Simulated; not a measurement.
# Simulated STM of Os(0001)-(√3×√3)R30°-O, hcp site, part 2 of 3

What would an STM show on Os(0001)-(√3×√3)R30°-O, hcp site at several biases?

Plane-wave DFT, PBE, built-in PAW (the session's first sound run).

So far, work function, upper face (eV): step 2 (relaxing the slab) 5.65.

## (3) Images and spectra

This step: plane-wave DFT, PBE, built-in PAW; Tersoff-Hamann images.

In the Tersoff-Hamann model the current follows the density of the states between the Fermi level and the bias, at the tip's place. That density is a faint tail, so the mesh is dense, empty bands are added and converged tightly, and narrow windows give the spectrum.

input.yaml

```yaml
crystal:
  lattice:
    - [4.7458192127, 0.0, 0.0]
    - [2.3729096064, 4.11, 0.0]
    - [0.0, 0.0, 24.9332504132]
  atoms:
    - { symbol: Os, position: [0.0, 0.3333333333, 0.3409102247] }
    - { symbol: Os, position: [0.3333333333, 0.6666666667, 0.3409102247] }
    - { symbol: Os, position: [0.6666666667, 0.0, 0.3409102247] }
    - { symbol: Os, position: [-1.7e-09, 0.0, 0.4276710747] }
    - { symbol: Os, position: [0.333333335, 0.3333333317, 0.4276710747] }
    - { symbol: Os, position: [0.6666666667, 0.6666666683, 0.4276710747] }
    - { symbol: Os, position: [0.0, 0.3333333333, 0.5158178712] }
    - { symbol: Os, position: [0.3333333333, 0.6666666667, 0.5158178712] }
    - { symbol: Os, position: [0.6666666667, 0.0, 0.5131542078] }
    - { symbol: Os, position: [-0.0008701964, 0.0, 0.6008274605] }
    - { symbol: Os, position: [0.3342035297, 0.3324631369, 0.6008274605] }
    - { symbol: Os, position: [0.6666666667, 0.6675368631, 0.6008274605] }
    - { symbol: O, position: [0.6666666667, 1.0, 0.6537092629] }
kpoints:
  mp_grid: { grid: [18, 18, 1] }
hamiltonian:
  xc: pbe
scf:
  occupations: { method: fermi_dirac, width: 0.05 }
  convergence: { dr2_threshold: 1.0e-09 }
  n_extra_bands: 26
efield:
  axis: 3
  dipole_correction: true
  ramp_position: 0.97
  ramp_width: 0.06
output:
  band_densities:
    - { e_range: [-0.1, 0] }
    - { e_range: [-0.5, 0] }
    - { e_range: [-1.0, 0] }
    - { e_range: [0, 0.1] }
    - { e_range: [0, 0.5] }
    - { e_range: [0, 1.0] }
    - { e_range: [-2.0, -1.8] }
    - { e_range: [-1.8, -1.6] }
    - { e_range: [-1.6, -1.4] }
    - { e_range: [-1.4, -1.2] }
    - { e_range: [-1.2, -1.0] }
    - { e_range: [-1.0, -0.8] }
    - { e_range: [-0.8, -0.6] }
    - { e_range: [-0.6, -0.4] }
    - { e_range: [-0.4, -0.2] }
    - { e_range: [-0.2, 0.0] }
    - { e_range: [0.0, 0.2] }
    - { e_range: [0.2, 0.4] }
    - { e_range: [0.4, 0.6] }
    - { e_range: [0.6, 0.8] }
    - { e_range: [0.8, 1.0] }
    - { e_range: [1.0, 1.2] }
    - { e_range: [1.2, 1.4] }
    - { e_range: [1.4, 1.6] }
    - { e_range: [1.6, 1.8] }
    - { e_range: [1.8, 2.0] }
  band_residual_tolerance: 0.0001
  dos: { projected: true, e_range: [-5, 4] }
  write_potential: true
  write_density: true
  volumetric_format: npy
```

Command:

```sh
$ dft run input.yaml --threads 4 --pin off --max-ram 12288MiB --backend cpu --events-out ev --progress --plain --runs-dir out
```

Numbers of over 12 decimals in the logs are rounded to 6 here.

The log of the run:

```text
[...]
Crystal: 13 atoms, lattice volume = 486.331 Å³
Basis set: ecut = 420 eV, 9461 PW (Γ)
Bands: 125, of which v1, the nominal top of the filled ones, is band 99 counted from 1 (98 counted from 0)
Symmetry: 6 space group operations
[...]
k-points: 37 of 324 (time reversal used)
[...]
SCF iter   1: F=—  HF=-137174.641539 eV  |F-HF|=—  |Δ(HF+E_count)|=         —  Δρ=7.12e-3  dr2=6.09e-1  ethr=1.77e-3  p=-0.026 e·Å  D=-9.66e-3 V/Å  ΔV_dip=0.24 eV  dr2_dipole=2.07e-2  V_vac-E_F(+/−)=5.60/5.36 eV  ⟨swp⟩=8.4  Hψ=21682  notcnv=0  defer=242
[...]
SCF iter  11: F=-137174.652440 eV  HF=-137174.652440 eV  |F-HF|=1.16e-10  |Δ(HF+E_count)|=   1.05e-9  Δρ=1.38e-7  dr2=1.06e-10  ethr=1.00e-12  p=-0.029 e·Å  D=-1.08e-2 V/Å  ΔV_dip=0.27 eV  dr2_dipole=2.56e-12  V_vac-E_F(+/−)=5.66/5.40 eV  ⟨swp⟩=19.7  Hψ=17210  notcnv=0
SCF 1 converged in 11 iterations: F = -137174.652440 eV  dr2 = 1.06e-10
[...]
NSCF: frozen V_eff on 9 k-points
efield: sawtooth ramp at fractional position 0.9700 (kept from the solve that this one continues, or follows in the run), width 0.0600; the density the first Hamiltonian is built on has a dipole p = -0.029 e·Å; the dipole correction subtracts the counter field D = -1.08e-2 V/Å, which shifts the + side's vacuum level by +0.27 eV against the − side's; the planar-averaged density in the ramp window peaks in size at 2.1e-6 e/Å³
WARN: The output density's exchange-correlation potential varies sharply where the density is thin. Do not read a vacuum level from v_tot or v_xc, or from such a field of the output density. On a cell that repeats whose density bears no net charge and no dipole along the vacuum's axis use v_es (v_loc + v_h of the components); under efield.dipole_correction with no amplitude use v_es + v_field, which holds any externa [...]
SCF converged after 11 iterations
Free energy (F): -137174.652440 eV
[...]
Internal energy: -137174.566076 eV  (E = F + TS)
E sigma→0 (E₀):  -137174.609258 eV
Entropy (-TS):   -0.086364 eV (-6.643 meV/atom)
Fermi energy:    5.608677 eV
Dipole field:    D = -0.010784 V/Å  (p = -0.028983 e·Å, saw-weighted, corrected)
Work function:   Φ+ = 5.6642 eV   Φ− = 5.3954 eV
[...]
--- Band table (eV; the first three rows and the last of 37) ---
  k-point 0: bands = [... 95 lower, 4.7447, 5.1773, 5.1928, 5.1928, 5.9158, 5.9984, 5.9984, 6.4477, ... 22 higher]
  k-point 1: bands = [... 95 lower, 4.7358, 5.1141, 5.1935, 5.2283, 5.6799, 5.9893, 6.0819, 6.4300, ... 22 higher]
  k-point 2: bands = [... 95 lower, 4.7048, 5.0450, 5.1834, 5.2581, 5.3498, 5.9672, 6.1392, 6.3528, ... 22 higher]
  k-point 36: bands = [... 95 lower, 5.4314, 5.9221, 5.9329, 5.9329, 6.0519, 6.0519, 6.1002, 6.1100, ... 22 higher]
--- Band densities, each state counted as filled ---
  window                                       electrons  max residual (eV)  cut levels
  e_range: [-0.1, 0]                            1.018519             3.5e-6           0
  e_range: [-0.5, 0]                            6.166667             3.5e-6           0
  e_range: [-1, 0]                             10.419753             3.5e-6           0
  e_range: [0, 0.1]                             0.962963             1.2e-5           0
  e_range: [0, 0.5]                             4.796296             2.2e-5           0
  e_range: [0, 1]                              10.722222             3.5e-5           0
  e_range: [-2, -1.8]                           3.716049             2.0e-6           0
  e_range: [-1.8, -1.6]                         2.962963             2.0e-6           0
  e_range: [-1.6, -1.4]                         3.382716             2.6e-6           0
  e_range: [-1.4, -1.2]                         1.654321             2.5e-6           0
  e_range: [-1.2, -1]                           2.037037             2.6e-6           0
  e_range: [-1, -0.8]                           1.567901             2.5e-6           0
  e_range: [-0.8, -0.6]                         1.462963             2.5e-6           0
  e_range: [-0.6, -0.4]                         2.277778             2.6e-6           0
  e_range: [-0.4, -0.2]                         2.771605             2.6e-6           0
  e_range: [-0.2, 0]                            2.339506             3.5e-6           0
  e_range: [0, 0.2]                             1.851852             1.2e-5           0
  e_range: [0.2, 0.4]                           2.240741             1.9e-5           0
  e_range: [0.4, 0.6]                           1.827160             3.5e-5           0
  e_range: [0.6, 0.8]                           2.672840             3.5e-5           0
  e_range: [0.8, 1]                             2.129630             3.3e-5           0
  e_range: [1, 1.2]                             1.950617             3.4e-5           0
  e_range: [1.2, 1.4]                           3.512346             3.3e-5           0
  e_range: [1.4, 1.6]                           2.487654             3.2e-5           0
  e_range: [1.6, 1.8]                           3.388889             3.4e-5           0
  e_range: [1.8, 2]                             3.611111             3.4e-5           0
```

Wall time 75 s (4 threads of AMD EPYC 9R14 (Zen 4), shared host); peak memory 3.1 GiB.

This step gave:

- energy at zero smearing: -137174.6093 eV
- work function, upper face: 5.664 eV
- work function, lower face: 5.395 eV
- dipole along the normal: -0.02898 e·Å
- decay constant at -0.1 V: 1.415 Å⁻¹
- decay constant at -0.5 V: 1.417 Å⁻¹
- decay constant at -1 V: 1.418 Å⁻¹
- decay constant at +0.1 V: 1.446 Å⁻¹
- decay constant at +0.5 V: 1.475 Å⁻¹
- decay constant at +1 V: 1.368 Å⁻¹
- step between the vacuum levels: 0.2689 eV

Tip height over the top atom over a1 and a2. Constant current at the density 4.735e-07 e/Å^3, sample bias +0.5 V.

Ten even steps from '_' (3.460 Å) to '@' (3.525 Å):
```
%%@@@@%%++::__..--**%%@@%%##****
**##%%%%**==::::--++##%%##**++==
--++**####**======**####**==--::
..::++**##********######**==..__
__..==++**########%%@@%%##==..__
..::==++**######%%%%@@@@%%**--..
----++**####******##@@@@@@##++--
++++**%%%%%%##++++++**%%%%%%##++
****##@@@@@@##++------++**####**
####%%%%@@@@%%**--....::==++**##
########%%@@%%##==..____..==++**
##********######**==..__..::++**
####**======**####**==--::--++**
%%%%**==::::--++##%%##**++==**##
@@@@%%++::__..--**%%@@%%##****%%
@@@@@@**--____..==##@@@@@@####%%
```
Columns: a1 from 0 to 0.938; rows upwards: a2 from 0 to 0.938.

Tip height over the top atom over a1 and a2. Constant current at the density 1.135e-06 e/Å^3, sample bias +1 V.

Values in Å, 16 rows by 16 columns:
```
3.50 3.48 3.47 3.47 3.46 3.46 3.47 3.50 3.55 3.59 3.62 3.64 3.63 3.60 3.57 3.53
3.50 3.48 3.47 3.47 3.46 3.46 3.46 3.48 3.52 3.56 3.59 3.61 3.61 3.60 3.57 3.53
3.50 3.48 3.47 3.46 3.46 3.46 3.46 3.47 3.49 3.52 3.55 3.57 3.58 3.57 3.55 3.52
3.48 3.47 3.46 3.46 3.46 3.46 3.46 3.46 3.47 3.49 3.52 3.53 3.54 3.54 3.53 3.51
3.47 3.46 3.46 3.46 3.45 3.45 3.45 3.46 3.47 3.48 3.49 3.50 3.51 3.51 3.50 3.49
3.46 3.46 3.46 3.46 3.46 3.45 3.45 3.46 3.46 3.47 3.48 3.48 3.49 3.48 3.48 3.47
3.46 3.46 3.46 3.46 3.46 3.46 3.46 3.46 3.46 3.46 3.47 3.48 3.48 3.47 3.47 3.46
3.46 3.46 3.46 3.47 3.47 3.47 3.46 3.46 3.46 3.46 3.46 3.47 3.47 3.47 3.46 3.46
3.46 3.46 3.46 3.47 3.48 3.48 3.47 3.47 3.46 3.46 3.46 3.46 3.46 3.46 3.46 3.46
3.45 3.46 3.46 3.47 3.48 3.48 3.49 3.48 3.48 3.47 3.46 3.46 3.46 3.46 3.46 3.45
3.45 3.45 3.46 3.47 3.48 3.49 3.50 3.51 3.51 3.50 3.49 3.47 3.46 3.46 3.46 3.45
3.46 3.46 3.46 3.46 3.47 3.49 3.52 3.53 3.54 3.54 3.53 3.51 3.48 3.47 3.46 3.46
3.46 3.46 3.46 3.46 3.47 3.49 3.52 3.55 3.57 3.58 3.57 3.55 3.52 3.50 3.48 3.47
3.47 3.47 3.46 3.46 3.46 3.48 3.52 3.56 3.59 3.61 3.61 3.60 3.57 3.53 3.50 3.48
3.48 3.47 3.47 3.46 3.46 3.47 3.50 3.55 3.59 3.62 3.64 3.63 3.60 3.57 3.53 3.50
3.49 3.48 3.47 3.46 3.46 3.46 3.49 3.53 3.58 3.62 3.64 3.64 3.63 3.59 3.55 3.52
```
Columns: a1 from 0 to 0.938; rows upwards: a2 from 0 to 0.938.

Tip height over the top atom over a1 and a2. Constant current at the density 8.381e-07 e/Å^3, sample bias -0.5 V.

Ten even steps from '_' (3.42 Å) to '@' (3.57 Å):
```
==**%%%%##++::____..::::::....::
--++##%%%%##++::......::....__..
::==##%%@@%%##++--::......______
..==**%%@@@@%%##++==--::..______
::==**%%@@@@@@@@##**++==--::....
--++**%%@@@@@@@@@@%%##**++==----
++**##%%%%@@@@@@%%%%%%%%##****++
####%%%%%%%%%%######%%%%%%%%%%##
@@%%%%%%%%##****++++**##%%%%@@@@
@@@@@@%%##**++==------++**%%@@@@
@@@@@@##**++==--::....::==**%%@@
@@@@%%##++==--::..______..==**%%
%%@@%%##++--::......______::==##
##%%%%##++::......::....__..--++
**%%%%##++::____..::::::....::==
++##%%##**--..____::----::....--
```
Columns: a1 from 0 to 0.938; rows upwards: a2 from 0 to 0.938.

Tip height over the top atom over a1 and a2. Constant current at the density 1.476e-06 e/Å^3, sample bias -1 V.

Values in Å, 16 rows by 16 columns:
```
3.49 3.51 3.53 3.53 3.52 3.49 3.47 3.45 3.44 3.46 3.47 3.48 3.48 3.47 3.46 3.46
3.47 3.50 3.52 3.54 3.53 3.52 3.49 3.47 3.45 3.45 3.46 3.47 3.47 3.46 3.45 3.46
3.46 3.49 3.52 3.54 3.54 3.54 3.52 3.50 3.48 3.46 3.46 3.46 3.46 3.45 3.44 3.45
3.46 3.48 3.51 3.54 3.55 3.55 3.54 3.52 3.50 3.49 3.47 3.47 3.46 3.45 3.44 3.44
3.46 3.48 3.51 3.53 3.55 3.55 3.55 3.54 3.53 3.51 3.50 3.49 3.47 3.46 3.45 3.45
3.48 3.49 3.51 3.53 3.54 3.55 3.55 3.55 3.54 3.53 3.52 3.51 3.50 3.49 3.48 3.47
3.50 3.51 3.52 3.53 3.54 3.54 3.54 3.54 3.54 3.53 3.53 3.53 3.52 3.52 3.51 3.50
3.52 3.52 3.53 3.53 3.53 3.53 3.53 3.53 3.52 3.52 3.53 3.53 3.53 3.53 3.53 3.53
3.54 3.54 3.53 3.53 3.53 3.52 3.52 3.51 3.50 3.50 3.51 3.52 3.53 3.54 3.54 3.54
3.55 3.55 3.54 3.53 3.52 3.51 3.50 3.49 3.48 3.47 3.48 3.49 3.51 3.53 3.54 3.55
3.55 3.55 3.54 3.53 3.51 3.50 3.49 3.47 3.46 3.45 3.45 3.46 3.48 3.51 3.53 3.55
3.55 3.55 3.54 3.52 3.50 3.49 3.47 3.47 3.46 3.45 3.44 3.44 3.46 3.48 3.51 3.54
3.54 3.54 3.54 3.52 3.50 3.48 3.46 3.46 3.46 3.46 3.45 3.44 3.45 3.46 3.49 3.52
3.52 3.54 3.53 3.52 3.49 3.47 3.45 3.45 3.46 3.47 3.47 3.46 3.45 3.46 3.47 3.50
3.51 3.53 3.53 3.52 3.49 3.47 3.45 3.44 3.46 3.47 3.48 3.48 3.47 3.46 3.46 3.49
3.50 3.52 3.53 3.52 3.50 3.48 3.45 3.44 3.45 3.47 3.48 3.48 3.48 3.46 3.46 3.48
```
Columns: a1 from 0 to 0.938; rows upwards: a2 from 0 to 0.938.

Density over a1 and a2. Constant height 3.5 Å over the top atom, sample bias -0.1 V.

Ten even steps from '_' (1.14 × 1e-7 e/Å³) to '@' (1.70 × 1e-7 e/Å³):
```
........______..--**%%@@%%**==::
........________..--**####**==::
..______________..::--++++==--::
__________________..::::----::..
__________________............__
__________________..........____
____________________......______
______....____________....______
______......____________________
______..........________________
________............____________
__________..::::----::..________
__________..::--++++==--::..____
....________..--**####**==::....
......______..--**%%@@%%**==::..
......________::==##@@@@%%**--::
```
Columns: a1 from 0 to 0.938; rows upwards: a2 from 0 to 0.938.

Table of local density of states 4 A over the top atom by energy, zero at the Fermi level; values in e/(Å³ eV):

```csv
energy (eV),mean over the cell,over O (atom 13),over Os (atom 10)
-1.90,1.6e-7,9.2e-8,1.6e-7
-1.70,1.2e-7,1.0e-7,1.2e-7
-1.50,3.8e-7,2.4e-7,3.9e-7
-1.30,1.9e-7,1.4e-7,1.9e-7
-1.10,2.4e-7,3.2e-7,2.3e-7
-0.90,2.3e-7,4.4e-7,2.2e-7
-0.70,1.4e-7,1.3e-7,1.4e-7
-0.50,7.0e-7,3.3e-7,7.1e-7
-0.30,3.5e-7,2.7e-7,3.4e-7
-0.10,3.6e-7,3.9e-7,3.6e-7
-0.05,3.0e-7,3.6e-7,3.0e-7
0.05,3.2e-7,2.1e-7,3.2e-7
0.10,2.6e-7,2.1e-7,2.6e-7
0.30,1.8e-7,2.0e-7,2.0e-7
0.50,2.0e-7,3.5e-7,1.9e-7
0.70,3.3e-7,6.1e-7,3.1e-7
0.90,4.5e-7,6.3e-7,4.4e-7
1.10,6.8e-7,7.6e-7,6.6e-7
1.30,4.4e-7,9.3e-7,4.1e-7
1.50,7.0e-7,8.8e-7,6.8e-7
1.70,2.0e-6,2.4e-6,2.0e-6
1.90,6.7e-6,9.3e-6,6.7e-6
```

States from 0 to 0.5 eV. The planar mean of the window's density by height over the top atom:

```csv
height over the top atom (Å),planar mean of the window's density (e/Å³)
1.50,1.9e-4
1.75,9.1e-5
2.00,4.3e-5
2.25,2.0e-5
2.50,9.5e-6
2.75,4.5e-6
3.00,2.1e-6
3.25,1.0e-6
3.50,4.7e-7
3.75,2.3e-7
4.00,1.1e-7
4.25,5.1e-8
4.50,2.5e-8
4.75,1.2e-8
5.00,5.8e-9
5.25,2.8e-9
5.50,1.4e-9
5.75,6.8e-10
6.00,3.4e-10
6.25,1.7e-10
6.50,8.5e-11
6.75,4.5e-11
7.00,2.6e-11
```

Projected DOS per atom over height of the atomic layer and energy from the Fermi level. Layers: Os3 Os3 Os3 Os3 O from below.

Values in states/eV, 22 rows by 5 columns, each cell a mean:
```
0.25 0.27 0.24 0.29 0.13
0.27 0.26 0.26 0.33 0.16
0.39 0.29 0.28 0.34 0.20
0.57 0.63 0.77 0.87 0.49
0.94 1.56 1.41 1.37 0.48
1.23 1.56 1.62 1.12 0.37
1.14 0.98 1.03 1.09 0.21
1.07 0.81 0.72 0.87 0.19
1.06 0.76 0.66 0.90 0.26
1.04 0.57 0.59 0.92 0.18
1.33 0.81 0.79 1.15 0.35
0.93 0.52 0.49 0.66 0.14
0.98 0.54 0.43 0.80 0.25
1.36 1.03 1.00 1.24 0.36
1.64 1.03 1.02 1.36 0.31
2.75 1.41 1.30 1.38 0.18
1.30 1.10 1.32 1.48 0.27
1.11 1.29 1.28 1.12 0.29
1.03 1.15 1.13 1.08 0.24
0.54 0.75 0.76 0.74 0.50
1.00 0.95 1.01 0.79 0.29
1.25 1.27 1.33 0.98 1.25
```
Columns: height of the atomic layer (Å) from 8.5 to 16.3 (not evenly spaced); rows upwards: energy from the Fermi level (eV) from -4.97 to 3.92.

Band density in the ca plane at fractional y = 0.000, with atoms of Os and O within 0.2 Å of it.

Ten steps, logarithmic in the rise over the least value, from '0' (0.00 × 1e-2 Å⁻³) to '9' (3.24 × 1e-2 Å⁻³), each cell a mean:
```
44443468877533331599886642100000000000000000
66776446766556553467885433100000000000000000
89998624544578776334664665310000000000000000
89999722323478887413325898520000000000000000
89999731222478887412315898520000000000000000
89999622333578787313433666410000000000000000
67777422333455665223431222100000000000000000
44554322221223332112222110000000000000000000
44443212211111221122222221000000000000000000
44444323343322221235434432100000000000000000
55544335666444332357766643100000000000000000
45543457777544432357889753100000000000000000
34433467787522331489899853100000000000000000
```
Columns run along c (16.0 Å, from fractional 0.31 to 0.95 of the cell), rows up along a (4.7 Å). Atoms in or near the plane, at fractional coordinates: Os at (0.34, 0.67), Os at (0.43, 0.00), Os at (0.51, 0.67), Os at (0.60, 0.00), O at (0.65, 0.67).

Band density in the ca plane at fractional y = 0.000, with atoms of Os and O within 0.2 Å of it.

Ten steps, logarithmic in the rise over the least value, from '0' (0.00 Å⁻³) to '9' (0.20 Å⁻³), each cell a mean:
```
44443468877533331599987653100000000000000000
67665456776556664477885443210000000000000000
89988534555578886345664676420000000000000000
89999622333478887423325899631000000000000000
89999622332478887423315899631000000000000000
78899633333468887423433676420000000000000000
66677533433456665223432222100000000000000000
44454323322223443123332211000000000000000000
44443222221112232123223321000000000000000000
44444323433323332245434432100000000000000000
45444346665434443357767653100000000000000000
44443357877533443368989753200000000000000000
33333467887522332489889863200000000000000000
```
Columns run along c (16.0 Å, from fractional 0.31 to 0.95 of the cell), rows up along a (4.7 Å). Atoms in or near the plane, at fractional coordinates: Os at (0.34, 0.67), Os at (0.43, 0.00), Os at (0.51, 0.67), Os at (0.60, 0.00), O at (0.65, 0.67).

Band density in the ca plane at fractional y = 0.000, with atoms of Os and O within 0.2 Å of it.

Values in Å⁻³, 7 rows by 16 columns, each cell a mean:
```
0.05 0.03 0.08 0.12 0.04 0.03 0.08 0.20 0.05 0.01 0.00 0.00 0.00 0.00 0.00 0.00
0.18 0.17 0.02 0.03 0.09 0.14 0.03 0.04 0.07 0.06 0.00 0.00 0.00 0.00 0.00 0.00
0.18 0.22 0.01 0.01 0.08 0.15 0.03 0.01 0.13 0.12 0.00 0.00 0.00 0.00 0.00 0.00
0.08 0.09 0.02 0.02 0.04 0.07 0.01 0.02 0.01 0.01 0.00 0.00 0.00 0.00 0.00 0.00
0.03 0.02 0.01 0.01 0.01 0.01 0.01 0.01 0.01 0.00 0.00 0.00 0.00 0.00 0.00 0.00
0.03 0.03 0.03 0.05 0.02 0.02 0.03 0.08 0.05 0.01 0.00 0.00 0.00 0.00 0.00 0.00
0.02 0.02 0.09 0.13 0.02 0.02 0.05 0.18 0.13 0.01 0.00 0.00 0.00 0.00 0.00 0.00
```
Columns run along c (16.0 Å, from fractional 0.31 to 0.95 of the cell), rows up along a (4.7 Å). Atoms in or near the plane, at fractional coordinates: Os at (0.34, 0.67), Os at (0.43, 0.00), Os at (0.51, 0.67), Os at (0.60, 0.00), O at (0.65, 0.67).

By hand: a state at energy E under a flat barrier decays with κ = 0.512 √(barrier in eV) Å⁻¹. For the window at +0.1 V the mean barrier is 5.66 − (+0.05) = 5.61 eV, so κ = 1.21 Å⁻¹ for states at the zone centre; the fit gives 1.45 Å⁻¹. It is larger, as for states with momentum along the surface, which decay faster.

Over the biases and setpoints the corrugation runs from 0.065 to 0.19 Å.

(Part 2 of 3 ends here.)

[Logs are printed without paths, hosts, clocks, repeated set-up lines and the standing remarks that a program may print on its own settings, such as how far it seeks lower states.]

[Hosts, paths, dates, database ids (printed as entryN), source tags and the programs' standing remarks are cut or masked in the printed files.]
